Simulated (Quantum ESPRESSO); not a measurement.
# Nb (Im-3m): from the cell to the phonon bands, part 2 of 3

How does Nb (Im-3m) vibrate, and is this structure a minimum?

Quantum ESPRESSO 7.5; DFT PBE, scalar-relativistic, plane waves, PseudoDojo norm-conserving pseudopotentials.

So far. Step 2 (A probe with smearing): No gap opens on this mesh, so smearing is kept; the start stands at -2.1 GPa. Step 4 (Self-consistent run for the response): The cell stands at -0.034 GPa, close enough for phonons. The relaxed cell has a = 3.311 Å (conventional setting).

The database entry behind the starting cell differs from later determinations by our own check (about 0.8 % long, hydrogen-cycled sample), so it need not match the best structure at ambient conditions.

### 7. Linear response on the mesh

Linear response treats each wavevector in the unit cell, with no supercell; the 4×4×4 mesh fixes the range of the force constants to be had. The change of the potential is kept for the electron-phonon matrix elements.

ph.in reads:

```
phonons
&inputph
   prefix = 'x'
   outdir = './tmp'
   fildyn = 'x.dyn'
   tr2_ph = 1.0d-18
   alpha_mix(1) = 0.4
   nmix_ph = 8
   ldisp = .true.
   nq1 = 4
   nq2 = 4
   nq3 = 4
   electron_phonon = 'interpolated'
   fildvscf = 'dvscf'
   el_ph_sigma = 0.005
   el_ph_nsigma = 10
/
```

The run is started by

```sh
> OMP_NUM_THREADS=1 mpirun -n 4 ph.x -nk 4 -in ph.in > ph.out
```

Numbers of over 12 decimals in the logs are rounded to 6 here.

The program printed:

```text
[banners, grids, parts of the stress and lines that vanish by symmetry left out]
[banner, memory and clock lines left out]
Program PHONON v.7.5

     ./tmp/x.save/

     IMPORTANT: XC functional enforced from input :
     Exchange-correlation= PBE
                           (   1   4   3   4   0   0   0)
     Any further DFT definition will be discarded
     Please, verify this is what you really want

     G-vector sticks info

     Reading collected, re-writing distributed wavefunctions in ./tmp/

     Dynamical matrices for ( 4, 4, 4)  uniform grid of q-points
     (   8 q-points):
       N         xq(1)         xq(2)         xq(3)
       1   0.000000000   0.000000000   0.000000000
       2   0.216506351   0.216506351   0.000000000
[...]
Number and degeneracy of irreps per q-point
       N         xq(1)         xq(2)         xq(3)   N irreps
       1   0.000000000   0.000000000   0.000000000       1
        3
       2   0.216506351   0.216506351   0.000000000       3
     No degeneracy
[...]
No degeneracy
[...]
No degeneracy
[...]
3
[...]
1   2
       7  -0.866025404  -0.216506351  -0.216506351       3
     No degeneracy
       8  -0.866025404  -0.866025404  -0.866025404       1
        3

     Saving dvscf to file. Distribute only q points, not irreducible representations.

     Calculation of q =    0.0000000   0.0000000   0.0000000

     phonons

     bravais-lattice index     =            0
     lattice parameter (alat)  =       5.4184  a.u.
     unit-cell volume          =     122.4591 (a.u.)^3
     number of atoms/cell      =            1
     number of atomic types    =            1
     kinetic-energy cut-off    =      82.0000  Ry
     charge density cut-off    =     328.0000  Ry
     convergence threshold     =      1.0E-18
     beta                      =       0.4000
     number of iterations used =            8
     Exchange-correlation= PBE
                           (   1   4   3   4   0   0   0)

     celldm(1)=    5.41840  celldm(2)=    0.00000  celldm(3)=    0.00000
     celldm(4)=    0.00000  celldm(5)=    0.00000  celldm(6)=    0.00000

     crystal axes: (cart. coord. in units of alat)
               a(1) = ( -0.5774  0.5774  0.5774 )
               a(2) = (  0.5774 -0.5774  0.5774 )
               a(3) = (  0.5774  0.5774 -0.5774 )

     reciprocal axes: (cart. coord. in units 2 pi/alat)
               b(1) = ( -0.0000  0.8660  0.8660 )
               b(2) = (  0.8660 -0.0000  0.8660 )
               b(3) = (  0.8660  0.8660  0.0000 )

     Atoms inside the unit cell:

     Cartesian axes

     site n.  atom      mass           positions (alat units)
        1  Nb     92.9064   tau(    1) = (    0.00000    0.00000    0.00000  )

     Computing dynamical matrix for
                    q = (   0.0000000   0.0000000   0.0000000 )

     49 Sym.Ops. (with q -> -q+G )

     G cutoff =  243.9248  (  12215 G-vectors)     FFT grid: ( 32, 32, 32)

     number of k points=   145  Marzari-Vanderbilt smearing, width (Ry)=  0.0200

     PseudoPot. # 1 for Nb read from file:
     ./pseudo/Nb.upf
     Pseudo is Norm-conserving + core correction, Zval = 13.0

     Mode symmetry, O_h (m-3m)  point group:

     Atomic displacements:
     There are    1 irreducible representations

     Representation     1      3 modes -  To be done

     Alpha used in Ewald sum =   2.8000

     Representation #   1 modes #   1   2   3

     Self-consistent Calculation
      iter #   1   av.it.:   7.3
      thresh= 1.000E-02 alpha_mix =  0.400 |ddv_scf|^2 =  2.609E-06
      iter #   2   av.it.:  10.7
      thresh= 1.615E-04 alpha_mix =  0.400 |ddv_scf|^2 =  2.882E-07
[...]
End of self-consistent calculation

     Convergence has been achieved

     Number of q in the star =    1
     List of q in the star:
[...]
Diagonalizing the dynamical matrix

     q = (    0.000000000   0.000000000   0.000000000 )

 **************************************************************************
     freq (    1) =      -0.027425 [THz] =      -0.914802 [cm-1]
     freq (    2) =      -0.027425 [THz] =      -0.914802 [cm-1]
     freq (    3) =      -0.027425 [THz] =      -0.914802 [cm-1]
 **************************************************************************

     Mode symmetry, O_h (m-3m)  point group:

     freq (   1-   3) =         -0.9  [cm-1]   --> T_1u G_15  G_4- I
     Electron-phonon interaction  ...

     [... narrower broadenings left out ...]
     Gaussian Broadening:   0.020 Ry, ngauss=   0
     DOS = 10.176485 states/spin/Ry/Unit Cell at Ef= 17.854041 eV
     lambda(    1)=  0.0000   gamma=    0.01 GHz
     lambda(    2)=  0.0000   gamma=    0.01 GHz
     lambda(    3)=  0.0000   gamma=    0.01 GHz
     [... wider broadenings left out ...]

     Number of q in the star =    1
     List of q in the star:
[...]
Calculation of q =    0.2165064   0.2165064   0.0000000
     [... set-up and bands at k+q left out ...]

     Mode symmetry, C_2v (mm2)  point group:

     Atomic displacements:
     There are    3 irreducible representations

     Representation     1      1 modes -  To be done

[...]
Message from routine init_vloc:
     Interpolation table for Vloc re-allocated

     Alpha used in Ewald sum =   2.8000

     Representation #   1 mode #   1

     Self-consistent Calculation

[...]
[... iterations left out ...]
[...]
End of self-consistent calculation

     Convergence has been achieved

     Representation #   2 mode #   2

[...]
[... iterations left out ...]
[...]
Convergence has been achieved

[...]
Convergence has been achieved

[...]
Diagonalizing the dynamical matrix

     q = (    0.216506351   0.216506351   0.000000000 )

[...]
freq (    1) =       2.094370 [THz] =      69.860672 [cm-1]
     freq (    2) =       2.718974 [THz] =      90.695196 [cm-1]
     freq (    3) =       4.008090 [THz] =     133.695476 [cm-1]
[...]
Mode symmetry, C_2v (mm2)  point group:

     freq (   1-   1) =         69.9  [cm-1]   --> B_2  D_4  S_4
     freq (   2-   2) =         90.7  [cm-1]   --> B_1  D_3  S_3
     freq (   3-   3) =        133.7  [cm-1]   --> A_1  D_1  S_1
     Electron-phonon interaction  ...

     [... narrower broadenings left out ...]
     Gaussian Broadening:   0.020 Ry, ngauss=   0
     DOS = 10.176485 states/spin/Ry/Unit Cell at Ef= 17.854041 eV
     lambda(    1)=  0.5438   gamma=   23.18 GHz
     lambda(    2)=  0.2726   gamma=   19.59 GHz
     lambda(    3)=  0.3878   gamma=   60.54 GHz
     [... wider broadenings left out ...]

[...]
[... set-up and bands at k+q left out ...]

     Mode symmetry, D_2h (mmm)  point group:

[...]
Convergence has been achieved

[...]
Convergence has been achieved

[...]
Convergence has been achieved

[...]
q = (   -0.433012702  -0.433012702   0.000000000 )

[...]
freq (    1) =       3.919451 [THz] =     130.738827 [cm-1]
     freq (    2) =       5.003427 [THz] =     166.896356 [cm-1]
     freq (    3) =       5.130495 [THz] =     171.134899 [cm-1]
[...]
Mode symmetry, D_2h (mmm)  point group:

     freq (   1-   1) =        130.7  [cm-1]   --> B_2u
     freq (   2-   2) =        166.9  [cm-1]   --> B_1u
     freq (   3-   3) =        171.1  [cm-1]   --> B_3u
[...]
lambda(    1)=  0.4117   gamma=   61.46 GHz
     lambda(    2)=  0.2440   gamma=   59.36 GHz
     lambda(    3)=  0.7366   gamma=  188.42 GHz
[...]
Mode symmetry, C_s (m)     point group:

[...]
Convergence has been achieved

[...]
Convergence has been achieved

[...]
Convergence has been achieved

[...]
q = (    0.433012702   0.216506351   0.216506351 )

[...]
freq (    1) =       3.507802 [THz] =     117.007673 [cm-1]
     freq (    2) =       3.613029 [THz] =     120.517662 [cm-1]
     freq (    3) =       5.734265 [THz] =     191.274489 [cm-1]
[...]
Mode symmetry, C_s (m)     point group:

     freq (   1-   1) =        117.0  [cm-1]   --> A''
     freq (   2-   2) =        120.5  [cm-1]   --> A'
     freq (   3-   3) =        191.3  [cm-1]   --> A'
[...]
lambda(    1)=  0.5776   gamma=   69.06 GHz
     lambda(    2)=  0.4349   gamma=   55.17 GHz
     lambda(    3)=  0.1756   gamma=   56.10 GHz
[...]
Mode symmetry, T_d (-43m)  point group:

[...]
Representation #   1 modes #   1   2   3

[...]
Convergence has been achieved

[...]
q = (    0.433012702   0.433012702   0.433012702 )

[...]
freq (    1) =       4.799585 [THz] =     160.096908 [cm-1]
     freq (    2) =       4.799585 [THz] =     160.096908 [cm-1]
     freq (    3) =       4.799585 [THz] =     160.096908 [cm-1]
[...]
Mode symmetry, T_d (-43m)  point group:

     freq (   1-   3) =        160.1  [cm-1]   --> T_2  G_15 P_4
[...]
lambda(    1)=  0.3663   gamma=   82.00 GHz
     lambda(    2)=  0.3603   gamma=   80.65 GHz
     lambda(    3)=  0.3603   gamma=   80.67 GHz
[...]
Mode symmetry, C_4v (4mm)  point group:

[...]
Convergence has been achieved

     Representation #   2 modes #   2   3

[...]
Convergence has been achieved

[...]
q = (    0.000000000   0.000000000   0.433012702 )

[...]
freq (    1) =       3.119815 [THz] =     104.065839 [cm-1]
     freq (    2) =       3.119815 [THz] =     104.065839 [cm-1]
     freq (    3) =       5.751440 [THz] =     191.847377 [cm-1]
[...]
Mode symmetry, C_4v (4mm)  point group:

     freq (   1-   2) =        104.1  [cm-1]   --> E    G_5 D_5
     freq (   3-   3) =        191.8  [cm-1]   --> A_1  G_1 D_1
[...]
lambda(    1)=  0.6524   gamma=   61.71 GHz
     lambda(    2)=  0.6546   gamma=   61.91 GHz
     lambda(    3)=  0.2208   gamma=   70.97 GHz
[...]
Calculation of q =   -0.8660254  -0.2165064  -0.2165064
     [... set-up and bands at k+q left out ...]

     Mode symmetry, C_2v (mm2)  point group:

     Atomic displacements:
     There are    3 irreducible representations

[...]
Representation     3      1 modes -  To be done

     Alpha used in Ewald sum =   2.8000

[...]
Convergence has been achieved

     Representation #   2 mode #   2

[...]
Convergence has been achieved

     Representation #   3 mode #   3

     Self-consistent Calculation

[...]
[... iterations left out ...]
[...]
End of self-consistent calculation

     Convergence has been achieved

[...]
Diagonalizing the dynamical matrix

     q = (   -0.866025404  -0.216506351  -0.216506351 )

[...]
freq (    1) =       3.617835 [THz] =     120.677994 [cm-1]
     freq (    2) =       5.417883 [THz] =     180.721120 [cm-1]
     freq (    3) =       5.575924 [THz] =     185.992801 [cm-1]
[...]
Mode symmetry, C_2v (mm2)  point group:

     freq (   1-   1) =        120.7  [cm-1]   --> A_1  D_1  S_1
     freq (   2-   2) =        180.7  [cm-1]   --> B_2  D_4  S_4
     freq (   3-   3) =        186.0  [cm-1]   --> B_1  D_3  S_3
     Electron-phonon interaction  ...

     [... narrower broadenings left out ...]
     Gaussian Broadening:   0.020 Ry, ngauss=   0
     DOS = 10.176485 states/spin/Ry/Unit Cell at Ef= 17.854041 eV
     lambda(    1)=  0.7211   gamma=   91.72 GHz
     lambda(    2)=  0.3572   gamma=  101.91 GHz
     lambda(    3)=  0.1298   gamma=   39.22 GHz
     [... wider broadenings left out ...]

[...]
Calculation of q =   -0.8660254  -0.8660254  -0.8660254
     [... set-up and bands at k+q left out ...]

     Mode symmetry, O_h (m-3m)  point group:

     Atomic displacements:
     There are    1 irreducible representations

     Representation     1      3 modes -  To be done

     Message from routine init_vloc:
     Interpolation table for Vloc re-allocated

     Alpha used in Ewald sum =   2.8000

     Representation #   1 modes #   1   2   3

     Self-consistent Calculation

      iter #   1   av.it.:   7.9
      thresh= 1.000E-02 alpha_mix =  0.400 |ddv_scf|^2 =  1.720E-05

      [... iterations left out ...]
      iter #  10   av.it.:  11.2
      thresh= 1.178E-10 alpha_mix =  0.400 |ddv_scf|^2 =  3.992E-22

     End of self-consistent calculation

     Convergence has been achieved

     Number of q in the star =    1
     List of q in the star:
          1  -0.866025404  -0.866025404  -0.866025404

     Diagonalizing the dynamical matrix

     q = (   -0.866025404  -0.866025404  -0.866025404 )

 **************************************************************************
     freq (    1) =       6.218598 [THz] =     207.430095 [cm-1]
     freq (    2) =       6.218598 [THz] =     207.430095 [cm-1]
     freq (    3) =       6.218598 [THz] =     207.430095 [cm-1]
 **************************************************************************

     Mode symmetry, O_h (m-3m)  point group:

     freq (   1-   3) =        207.4  [cm-1]   --> T_1u G_15  G_4-
     Electron-phonon interaction  ...

     [... narrower broadenings left out ...]
     Gaussian Broadening:   0.020 Ry, ngauss=   0
     DOS = 10.176485 states/spin/Ry/Unit Cell at Ef= 17.854041 eV
     lambda(    1)=  0.1322   gamma=   49.70 GHz
     lambda(    2)=  0.1357   gamma=   51.01 GHz
     lambda(    3)=  0.1323   gamma=   49.71 GHz
     [... wider broadenings left out ...]

     Number of q in the star =    1
     List of q in the star:
          1  -0.866025404  -0.866025404  -0.866025404


[key lines of the parts left out:]
the Fermi energy is    17.8391 ev
```

The job ended after 41 min (4 MPI ranks of Arm Neoverse V2, shared host).

This step gave:

* largest acoustic frequency at the zone centre before the sum rule: -0.91 cm⁻¹
* lowest mode on the q mesh (acoustic ones at the zone centre apart): 69.86 cm⁻¹

Frequencies (cm⁻¹) at each irreducible wavevector; negative means imaginary. Frequencies by wavevector:

| q (fractions) | star | mode 1 | mode 2 | mode 3 |
| --- | --- | --- | --- | --- |
| 0 0 0 | 1 | -0.91 | -0.91 | -0.91 |
| 0 0 0.25 | 12 | 69.86 | 90.7 | 133.7 |
| 0 0 -0.5 | 6 | 130.7 | 166.9 | 171.1 |
| 0 0.25 0.25 | 24 | 117 | 120.5 | 191.3 |
| 0.25 0.25 0.25 | 2 | 160.1 | 160.1 | 160.1 |
| 0.25 0.25 -0.25 | 6 | 104.1 | 104.1 | 191.8 |
| 0.25 -0.5 -0.5 | 12 | 120.7 | 180.7 | 186 |
| -0.5 -0.5 -0.5 | 1 | 207.4 | 207.4 | 207.4 |

Couplings of single modes at a Gaussian broadening of 0.02 Ry, as ph.x prints them; it sets λ to zero for modes under 20 cm⁻¹. Mode couplings:

| q (fractions) | mode | frequency (cm⁻¹) | λ | linewidth γ (GHz) |
| --- | --- | --- | --- | --- |
| 0 0 0.25 | 1 | 69.86 | 0.5438 | 23.18 |
| 0 0 0.25 | 2 | 90.7 | 0.2726 | 19.59 |
| 0 0 0.25 | 3 | 133.7 | 0.3878 | 60.54 |
| 0 0 -0.5 | 1 | 130.7 | 0.4117 | 61.46 |
| 0 0 -0.5 | 2 | 166.9 | 0.244 | 59.36 |
| 0 0 -0.5 | 3 | 171.1 | 0.7366 | 188.4 |
| 0 0.25 0.25 | 1 | 117 | 0.5776 | 69.06 |
| 0 0.25 0.25 | 2 | 120.5 | 0.4349 | 55.17 |
| 0 0.25 0.25 | 3 | 191.3 | 0.1756 | 56.1 |
| 0.25 0.25 0.25 | 1 | 160.1 | 0.3663 | 82 |
| 0.25 0.25 0.25 | 2 | 160.1 | 0.3603 | 80.65 |
| 0.25 0.25 0.25 | 3 | 160.1 | 0.3603 | 80.67 |
| 0.25 0.25 -0.25 | 1 | 104.1 | 0.6524 | 61.71 |
| 0.25 0.25 -0.25 | 2 | 104.1 | 0.6546 | 61.91 |
| 0.25 0.25 -0.25 | 3 | 191.8 | 0.2208 | 70.97 |
| 0.25 -0.5 -0.5 | 1 | 120.7 | 0.7211 | 91.72 |
| 0.25 -0.5 -0.5 | 2 | 180.7 | 0.3572 | 101.9 |
| 0.25 -0.5 -0.5 | 3 | 186 | 0.1298 | 39.22 |
| -0.5 -0.5 -0.5 | 1 | 207.4 | 0.1322 | 49.7 |
| -0.5 -0.5 -0.5 | 2 | 207.4 | 0.1357 | 51.01 |
| -0.5 -0.5 -0.5 | 3 | 207.4 | 0.1323 | 49.71 |

The acoustic modes at Γ come out as far as 0.9 cm⁻¹ from zero, where they should vanish, a small numerical error.

### 8. Force constants in real space

The dynamical matrices of the mesh are Fourier-transformed to force constants in real space.

q2r.in reads:

```
&input
   fildyn = 'x.dyn'
   zasr = 'crystal'
   flfrc = 'x.fc'
   la2F = .true.
/
```

The run is started by

```sh
> q2r.x < q2r.in > q2r.out
```

The program printed:

```text
[banners, grids, parts of the stress and lines that vanish by symmetry left out]
[banner, memory and clock lines left out]
Program Q2R v.7.5

  reading grid info from file x.dyn0

  reading force constants from file x.dyn1
  Dielectric Tensor not found
  nqs=            1
 q=   0.00000000  0.00000000  0.00000000
  reading force constants from file x.dyn2
  nqs=           12
 q=   0.21650635  0.21650635 -0.00000000
[...]
reading force constants from file x.dyn7
  nqs=           12
[...]
q=  -0.21650635  0.21650635  0.86602540
  reading force constants from file x.dyn8
  nqs=            1
 q=  -0.86602540 -0.86602540 -0.86602540

      q-space grid ok, #points =   64

      fft-check success (sum of imaginary terms < 10^-12)

   Preparing gamma for a2F

 Broadening =      0.005
      q-space grid ok, #points =   64

      fft-check success (sum of imaginary terms < 10^-12)

 Broadening =      0.010
[...]
Broadening =      0.045
      q-space grid ok, #points =   64

      fft-check success (sum of imaginary terms < 10^-12)

 Broadening =      0.050
      q-space grid ok, #points =   64

      fft-check success (sum of imaginary terms < 10^-12)
```

Elapsed: 0.48 s, on 1 thread.

### 9. Dispersion

From the force constants any wavevector is cheap; points of the mesh come back as solved, but for the sum rule and, in polar crystals, the LO-TO term at Γ; the rest is interpolation.

matdyn.in reads:

```
&input
   asr = 'crystal'
   flfrc = 'x.fc'
   flfrq = 'x.freq'
   flvec = 'x.modes'
   q_in_band_form = .true.
   q_in_cryst_coord = .true.
/
8
  0.0000000   0.0000000   0.0000000  12  ! GAMMA
  0.5000000  -0.5000000   0.5000000  12  ! H
  0.0000000   0.0000000   0.5000000  12  ! N
  0.0000000   0.0000000   0.0000000  12  ! GAMMA
  0.2500000   0.2500000   0.2500000  12  ! P
  0.5000000  -0.5000000   0.5000000   1  ! H
  0.2500000   0.2500000   0.2500000  12  ! P
  0.0000000   0.0000000   0.5000000   1  ! N
```

The run is started by

```sh
> matdyn.x -in matdyn.in > matdyn.out
```

The program printed:

```text
[banner, memory and clock lines left out]
Program MATDYN v.7.5

 mass for atomic type   1 not given; uses mass from file x.fc
 Norm of the difference between old and new effective charges:    0.000000

 Norm of the difference between old and new force-constants:   1.27306e-06

     Message from routine matdyn:
     Z* not found in file x.fc, TO-LO splitting at q=0 will be absent!
     Message from routine matdyn:
     Z* not found in file x.fc, TO-LO splitting at q=0 will be absent!

Note: The following floating-point exceptions are signalling: IEEE_UNDERFLOW_FLAG
```

Run time: 0.47 s. Hardware: 1 thread.

This step gave:

- lowest frequency on the path: -36.76 cm⁻¹

Matdyn.x, sum rule crystal. Phonon branches along the path, in cm⁻¹:

| point | branch 1 | branch 2 | branch 3 |
| --- | --- | --- | --- |
| Γ | 0 | 0 | 0 |
| halfway | 104 | 104 | 192 |
| H | 207 | 207 | 207 |
| halfway | 121 | 181 | 186 |
| N | 131 | 167 | 171 |
| halfway | 70 | 91 | 134 |
| Γ | 0 | 0 | 0 |
| halfway | 75 | 75 | 174 |
| P | 160 | 160 | 160 |
| halfway | 116 | 172 | 172 |
| H | 207 | 207 | 207 |
| jump to P | 160 | 160 | 160 |
| halfway | 129 | 152 | 182 |
| N | 131 | 167 | 171 |

The phonon branches as a text plot (rows in cm⁻¹):

```
    202 |          *****                                 **
    192 |     **      * *                   ***         **
    182 |       * **   ****                           **    ***
    172 |    *   **       *****            *   *  ****         **
    162 |        *            **                **      *  *   **
    151 |                       *         *    * *         ****
    141 |   *   *       *      *              *   *    *    *
    131 |                    **  *                 *         ****
    121 |                *  *  ** *      *   *      ***
    111 |                 **    *
    101 |  *   *                   *
     90 |                        *      *   *
     80 |                         *
     70 |                        *         *
     60 |     *                    *   *  *
     50 | *                         *    *
     40 |                         *     *
     29 |                           ** *
     19 |                            *
      9 |    *
     -1 |*                            *
    -11 |                          * *
    -22 | *                         *
    -32 |  **
         Γ           H       N        Γ         P        H|P    N
```

Lowest modes at the softest wavevector of the mesh; phase exp(i q.(R + tau)). Modes at q = (0.250, -0.250, 0.000):

| mode | frequency (cm⁻¹) |
| --- | --- |
| 1 | 69.9 |
| 2 | 90.7 |
| 3 | 133.7 |

Displacements in mode 1 (69.9 cm⁻¹), the largest set to 1, in the home cell:
```
Nb1 0.00 0.00 1.00
```

Displacements in mode 2 (90.7 cm⁻¹), the largest set to 1, in the home cell:
```
Nb1 1.00 1.00 0.00
```

Force constants by pair (phonopy on the run's constants); pairs near half the supercell's span include their periodic images. Pair force constants, by row:

| atom | neighbour | distance (Å) | third of the trace (eV/Å²) | along the pair's line (eV/Å²) |
| --- | --- | --- | --- | --- |
| Nb1 | itself | 0 | 7.096 | – |
| Nb1 | Nb | 2.867 | -0.7725 | -1.856 |
| Nb1 | Nb | 3.311 | -0.2197 | -0.7283 |
| Nb1 | Nb | 4.682 | 0.0311 | -0.3119 |
| Nb1 | Nb | 5.49 | -0.0488 | -0.3166 |
| Nb1 | Nb | 5.735 | 0.1244 | 0.7351 |
| Nb1 | Nb | 6.622 | 0.1948 | 0.7655 |
| Nb1 | Nb | 7.403 | 0.0195 | 0.0392 |

Mode patterns, pair constants, displacements and means over the zone were worked out by phonopy from the force constants of q2r.x.

The path dips to 37i cm⁻¹ between the solved wavevectors, whose modes are all real, so the dip may come from the interpolation.

[end of part 2 of 3]

[Host names and launcher messages were left out of these logs when they were recorded.]

[Logs are printed without paths, hosts, clocks, repeated set-up lines and the standing remarks that a program may print on its own settings, such as how far it seeks lower states.]

[Hosts, paths, dates, database ids (printed as entryN), source tags and the programs' standing remarks are cut or masked in the printed files.]
